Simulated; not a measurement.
Rows from a G0W0 calculation on BP (honeycomb multilayer) (G0W0 on PBE, plane waves, PAW; 6×6×1 mesh, 135 empty bands, screening to 36 eV), in eV. Spin-orbit coupling is left out.

```
row                       k  band   start       Σx  Σc at the solution      Vxc
  A  (0.000, -0.500, 0.000)    c2  -3.249   -7.451              -3.374  -11.427
  B  (0.000, -0.500, 0.000)    v1  -5.837  -13.936               1.434  -12.469
  C  (0.000, -0.500, 0.000)    v2  -6.574  -13.551               1.743  -11.704
  D   (0.333, 0.333, 0.000)    v1  -5.269  -13.106               0.761  -12.368
  E   (0.333, 0.333, 0.000)    c1  -4.123   -8.179              -2.726  -11.496
  F  (0.000, -0.500, 0.000)    c1  -4.087   -6.933              -3.059  -10.519
```

Work out each quasiparticle level and how far it moved.

The quasiparticle equation reads E = start + Σx + Σc(E) − Vxc.

```
row  E (eV)  shift (eV)
  A  -2.647      +0.602
  B  -5.869      −0.032
  C  -6.678      −0.103
  D  -5.246      +0.024
  E  -3.533      +0.591
  F  -3.561      +0.526
```

Limits: not at the basis limit; coarse mesh for a sheet.

The run (G0W0, PBE, BP, 4 atoms, k-mesh 6×6×1, cutoff 420 eV, 135 empty bands, screening cutoff 36 eV, contour deformation) took 9.7 s on 4 threads of Arm Neoverse V2, shared host.

[Paths, hosts, dates, memory and timing lines, banners, echoed tables and standing remarks are left out of the program output.]

[Logs are printed without paths, hosts, clocks, repeated set-up lines and the standing remarks that a program may print on its own settings, such as how far it seeks lower states.]

[Runs of the session that timed out or met a known fault of the program may be left out.]

[Cells called generated may have been cut or substituted from an entry of the Crystallography Open Database or the Materials Project.]

[Hosts, paths, dates, database ids (printed as entryN), source tags and the programs' standing remarks are cut or masked in the printed files.]
